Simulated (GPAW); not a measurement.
# Calculated records

Some values are withheld and marked by numbers in brackets.

```xyz
5
Lattice="2.939 0.000 0.000 -1.470 2.546 0.000 0.000 0.000 19.618" Properties=species:S:1:pos:R:3 subject="Mo2NOS MXene monolayer in an electric field" method="GPAW, PAW setups; slab in vacuum (and 2 further levels or steps)" program="GPAW 26.7.0" settings_of_one_run="mode pw, cutoff 500 eV, PBE, k mesh (12, 12), fermi-dirac smearing, smearing width 0.05 eV, nbands 160, dipole on, probe 4.8 Å, vac 7 Å" cost="10 runs, 25 min in all on 1 thread of AMD EPYC 9R14 (Zen 4), shared host (the runs of this entry)" notes="This run has no spin polarisation, although Mo can carry a moment. The relaxation of atoms and cell ran in a fully periodic cell without the dipole layer, so the atoms of this polar layer felt a small spurious field. The cell holds an odd number of electrons, so without spin polarisation it must come out metallic and without a moment, whatever its true state. The layer’s cell and atoms come from the relaxation; spin-orbit coupling and temperature are left out." work_function_upper_and_lower_face="6.408 and 5.076 eV" dipole_along_the_normal="-0.0552 e Å" induced_dipole_per_field="[1]" out_of_plane_polarisability_per_area_alpha_eps_0_a="7.20 Å"
S     0.000    1.697    7.000
Mo    1.470    0.849    8.661
N     0.000    0.000   10.136
Mo    0.000    1.697   11.460
O     1.470    0.849   12.618
```

**Question.** What are the withheld values?

[1] induced dipole per field (Mo2NOS MXene monolayer): 0.298 e Å per V/Å. The field induces 0.298 e Å per V/Å, a polarisable thickness α/(ε0 A) of 7.20 Å beside 5.62 Å between the outermost nuclei. A perfect conductor would give the distance between its two image planes; a dielectric of thickness t gives t(1 - 1/ε).

[Logs are printed without paths, hosts, clocks, repeated set-up lines and the standing remarks that a program may print on its own settings, such as how far it seeks lower states.]

[Hosts, paths, dates, database ids (printed as entryN), source tags and the programs' standing remarks are cut or masked in the printed files.]
